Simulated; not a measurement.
**CuSe2 (1T sheet): how robust is the cRPA U?**

Wanted: the sensitivity and cost of U and J for CuSe2 (1T sheet).

Program: an electronic-structure code. Level of theory: constrained RPA on PBE, plane waves, PAW. Results are calculated unless marked as measured.

Report form: the programs' logs are mostly left out.

## 1. The structure

The cell holds 3 atoms: 1 Cu and 2 Se. Its edges and angles: a = 3.451 Å, b = 3.451 Å, c = 29.782 Å, α = 90.0°, β = 90.0°, γ = 120.0°. Vacuum lies along c.

The structure was relaxed with PBE. The structure was generated from a model, not taken from a measurement. The runs that relaxed it are not among those shown. The program's search for lower electronic states was switched off, so nothing shows that the state found is the lowest. The default PAW set here is soft_2. Its files were made with PBE. The Coulomb interaction is cut off across the vacuum.

## 2. Base: Cu d + anion p, bands v10 to c1, 6×6×1 mesh, medium accuracy

Constrained RPA screens the interaction with every transition except those inside the target bands, which a later many-body model would treat itself.

input.yaml reads:

```yaml
crystal:
  lattice:
    - [-2.44019308, 2.44019308, 0.0]
    - [0.0, -2.44019308, 2.44019308]
    - [17.19467229, 17.19467229, 17.19467229]
  atoms:
    - { symbol: Cu, position: [0.0, 0.0, 0.3188334172] }
    - { symbol: Se, position: [0.3333333333, 0.6666666667, 0.3674061846] }
    - { symbol: Se, position: [0.6666666667, 0.3333333333, 0.2702606498] }
  periodic: [true, true, false]
kpoints:
  mp_grid: { grid: [9, 9, 1] }
hamiltonian:
  xc: pbe
scf:
  occupations: { method: gaussian, width: 0.08 }
  n_extra_bands: 19
  max_iter: 150
  lower_state_search: "off"
output:
  crpa:
    kmesh: [6, 6, 1]
    target_bands: [v10, c1]
    projections: [{ species: Cu, l: d, shell: 3 }, { species: Se, l: p, shell: 4 }]
  local_orbitals:
    kmesh: [12, 12, 1]
    orbitals: [{ species: Cu, l: d, shell: 3 }, { species: Se, l: p, shell: 4 }]
    window: { bands: [v10, c1] }
    seedname: lo
```

Command:

```sh
$ dft run input.yaml --threads 8 --pin off --max-ram 14745MiB --backend cpu --events-out ev --progress --plain --runs-dir out
```

Run time: 9.5 min. Hardware: 8 threads of Arm Neoverse V2, shared host; peak memory 3.2 GiB; 72 min of CPU time.

This step gave:

```yaml
u: 9.801 eV
u_prime_inter_orbital: 8.216 eV
j: 0.7929 eV
bare_v: 27.45 eV
bare_j: 0.9509 eV
stated_bound_on_u: 0.01595 eV
u_over_bare_v: 0.3571
electrons_in_the_window: 19.00
head_of_the_constrained_inverse_dielectric_matrix: 0.7762
least_eigenvalue_of_the_projection_s_overlap: 0.6509
target_functions: 11
bands_in_the_sums: 54
r_m_s_miss_of_the_model_bands: 2.24e-4 eV
width_of_the_target_bands: 7.327 eV
weight_of_the_projected_orbitals_in_the_window: 0.9568
```

On the Cu d shell, screening brings the on-site interaction from 27.4 eV down to U = 9.80 eV.

## 3. Changed: 3×3×1 mesh

input.yaml, the sections that differ from step 2:

```yaml
output:
  crpa:
    kmesh: [3, 3, 1]
    target_bands: [v10, c1]
    projections: [{ species: Cu, l: d, shell: 3 }, { species: Se, l: p, shell: 4 }]
# crystal, kpoints, hamiltonian, scf: as in step 2
```

Wall time 62 s (8 threads); peak memory 3 GiB.

This step gave:

```
U                                                 : 9.457 eV
U prime (inter-orbital)                           : 7.871 eV
J                                                 : 0.7925 eV
bare V                                            : 27.46 eV
bare J                                            : 0.9507 eV
stated bound on U                                 : 0.01720 eV
U over bare V                                     : 0.3444
electrons in the window                           : 19.00
head of the constrained inverse dielectric matrix : 0.6873
least eigenvalue of the projection's overlap      : 0.6751
target functions                                  : 11
bands in the sums                                 : 54
width of the target bands                         : 7.327 eV
weight of the projected orbitals in the window    : 0.9568
```

On the Cu d shell, screening brings the on-site interaction from 27.5 eV down to U = 9.46 eV.

## 4. Changed: accuracy high

Changes to input.yaml since step 3:

```diff
@@ -21,4 +21,5 @@
   crpa:
-    kmesh: [3, 3, 1]
+    kmesh: [6, 6, 1]
     target_bands: [v10, c1]
     projections: [{ species: Cu, l: d, shell: 3 }, { species: Se, l: p, shell: 4 }]
+    accuracy: high
```

The job ended after 11 min (8 threads; peak memory 3.3 GiB).

This step gave:

| Quantity | Value |
| --- | --- |
| U | 9.802 eV |
| U prime (inter-orbital) | 8.216 eV |
| J | 0.7929 eV |
| bare V | 27.45 eV |
| bare J | 0.9509 eV |
| stated bound on U | 0.001984 eV |
| U over bare V | 0.3571 |
| electrons in the window | 19.00 |
| head of the constrained inverse dielectric matrix | 0.7762 |
| least eigenvalue of the projection's overlap | 0.6509 |
| target functions | 11 |
| bands in the sums | 54 |
| width of the target bands | 7.327 eV |
| weight of the projected orbitals in the window | 0.9568 |

On the Cu d shell, screening brings the on-site interaction from 27.4 eV down to U = 9.80 eV.

## 5. Changed: sums over states on smooth products

Changes to input.yaml since step 4:

```diff
@@ -24,2 +24,5 @@
     projections: [{ species: Cu, l: d, shell: 3 }, { species: Se, l: p, shell: 4 }]
-    accuracy: high
+    accuracy: sum_over_states
+    pair_densities: pseudo
+    n_empty_bands: 52
+    ecut_chi: 136
```

It took 24 s on 8 threads; peak memory 1 GiB.

This variant gives U = 11.79 eV against 9.80 eV. It is a finite sum over empty states with no bound on its error and stays out of the table below.

## 6. Changed: one k-point

Changes to input.yaml since step 5:

```diff
@@ -21,8 +21,4 @@
   crpa:
-    kmesh: [6, 6, 1]
+    kmesh: [1, 1, 1]
     target_bands: [v10, c1]
     projections: [{ species: Cu, l: d, shell: 3 }, { species: Se, l: p, shell: 4 }]
-    accuracy: sum_over_states
-    pair_densities: pseudo
-    n_empty_bands: 52
-    ecut_chi: 136
```

Elapsed: 11 s, on 8 threads; peak memory 2.7 GiB.

The run ended normally, though the input holds a fault or crude settings.

The fault put into this input: one k-point. It printed U = 6.75 eV, which is no property of the model meant.

## 7. Changed: r2SCAN

This step: constrained RPA on r2SCAN, plane waves, PAW.

Changes to input.yaml since step 6:

```diff
@@ -13,3 +13,3 @@
 hamiltonian:
-  xc: pbe
+  xc: r2scan
 scf:
@@ -21,3 +21,3 @@
   crpa:
-    kmesh: [1, 1, 1]
+    kmesh: [6, 6, 1]
     target_bands: [v10, c1]
```

Run time: 20 min. Hardware: 8 threads; peak memory 4.1 GiB.

Numbers from this step:

| Quantity | Value |
| --- | --- |
| U | 10.35 eV |
| U prime (inter-orbital) | 8.749 eV |
| J | 0.8041 eV |
| bare V | 27.62 eV |
| bare J | 0.9597 eV |
| stated bound on U | 0.01684 eV |
| U over bare V | 0.3749 |
| electrons in the window | 19.00 |
| head of the constrained inverse dielectric matrix | 0.7881 |
| least eigenvalue of the projection's overlap | 0.6642 |
| target functions | 11 |
| bands in the sums | 54 |
| width of the target bands | 7.528 eV |
| weight of the projected orbitals in the window | 0.9583 |

On the Cu d shell, screening brings the on-site interaction from 27.6 eV down to U = 10.35 eV.

## 8. Side by side

Times are wall times on 8 threads of Arm Neoverse V2, shared host, good to a factor of about two.

| run | bare V (eV) | U (eV) | J (eV) | bound on U (eV) | width (eV) | time |
| --- | --- | --- | --- | --- | --- | --- |
| target window | 27.45 | 9.801 | 0.793 | 0.0160 | 7.33 | 9.5 min |
| 3×3×1 mesh | 27.46 | 9.457 | 0.793 | 0.0172 | 7.33 | 62 s |
| accuracy high | 27.45 | 9.802 | 0.793 | 0.0020 | 7.33 | 11 min |
| r2SCAN | 27.62 | 10.355 | 0.804 | 0.0168 | 7.53 | 20 min |

## 9. Results

```
target window : U 9.80 eV, J 0.79 eV
3×3×1 mesh    : U 9.46 eV, J 0.79 eV
accuracy high : U 9.80 eV, J 0.79 eV
r2SCAN        : U 10.35 eV, J 0.80 eV
```

What this shows: 3×3×1 mesh moves U by −0.34 eV at 0.11 times the time. Accuracy high moves U by +0.001 eV (within the solver's bounds, for the mean over orbitals). r2SCAN moves U by +0.55 eV at 2.1 times the time. The printed bound covers the solver alone, not the mesh, and no denser mesh than the base was run. The parent state is non-magnetic and the interaction static (zero frequency); U depends on the window and the orbitals, so it belongs to this model alone. A window that holds the anion p bands defines a model with explicit ligands; its U belongs to that model and is not the U of DFT+U.

[Paths, hosts, dates, memory and timing lines, banners, echoed tables and standing remarks are left out of the program output.]

[Logs are printed without paths, hosts, clocks, repeated set-up lines and the standing remarks that a program may print on its own settings, such as how far it seeks lower states.]

[Runs of the session that timed out or met a known fault of the program may be left out.]

[Hosts, paths, dates, database ids (printed as entryN), source tags and the programs' standing remarks are cut or masked in the printed files.]
